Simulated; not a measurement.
A series of runs on SnO2 (1T monolayer).

The cell holds 3 atoms: 1 Sn and 2 O. Cell: a = 3.191 Å, b = 3.191 Å, c = 27.200 Å, α = 90.0°, β = 90.0°, γ = 120.0°. Vacuum lies along c.

```xyz
3
Lattice="3.1913 0.0000 0.0000 -1.5957 2.7638 0.0000 0.0000 0.0000 27.2000" Properties=species:S:1:pos:R:3
Sn    0.0000    0.0000   13.6000
O     0.0000    1.8425   14.6054
O     1.5957    0.9213   12.5946
```

The structure was relaxed with PBEsol. The runs that relaxed it are not among those shown.

G0W0 on PBEsol, 6×6×1 mesh, PAW set soft_1 files, bands and screening cutoff raised together. Program: an electronic-structure code.

| run | 1000 / bands | G0W0 gap (eV) |
| --- | --- | --- |
| 867 bands, 135 eV | 1.153 | 5.290 |
| 229 bands, 54 eV | 4.367 | 5.232 |
| 89 bands, 27 eV | 11.24 | 5.681 |

Fit the values against 1000 / bands by a straight line and predict the withheld run, 478 bands, 90 eV (1000 / bands = 2.092). How good is the prediction?

Least squares: the means are x = 5.585 and y = 5.401 eV; Σ(x − x̄)(y − ȳ) = 2.281 and Σ(x − x̄)² = 53.06, so the slope is 0.04299.

G0W0: 5.161 +0.0430 x eV, with an r.m.s. residual of 0.084 eV. It predicts 5.251 eV; the run gave 5.229 eV, a miss of −0.022 eV, 5 % of the range of the series. The miss is well under the scatter of the fit, which is partly luck.

With all rows in place the slope between neighbours lies between -0.06495 and +0.06536, so the series is no line and its intercept is not to be trusted.

Limits: not at the basis limit; coarse mesh for a sheet; no spin-orbit coupling.

Wall times in the study that this comes from, which may hold more runs than are used here (G0W0, PBEsol, SnO2, 3 atoms, k-mesh 6×6×1, cutoff 420 eV, contour deformation), all on 4 threads of Arm Neoverse V1, shared host:

| empty bands | screening cutoff | wall time |
| --- | --- | --- |
| 465 | 90 eV | 2.3 min |
| 216 | 54 eV | 30 s |
| 76 | 27 eV | 9.2 s |
| 854 | 135 eV | 9.9 min |

[Paths, hosts, dates, memory and timing lines, banners, echoed tables and standing remarks are left out of the program output.]

[Logs are printed without paths, hosts, clocks, repeated set-up lines and the standing remarks that a program may print on its own settings, such as how far it seeks lower states.]

[Runs of the session that timed out or met a known fault of the program may be left out.]

[Cells called generated may have been cut or substituted from an entry of the Crystallography Open Database or the Materials Project.]

[Hosts, paths, dates, database ids (printed as entryN), source tags and the programs' standing remarks are cut or masked in the printed files.]
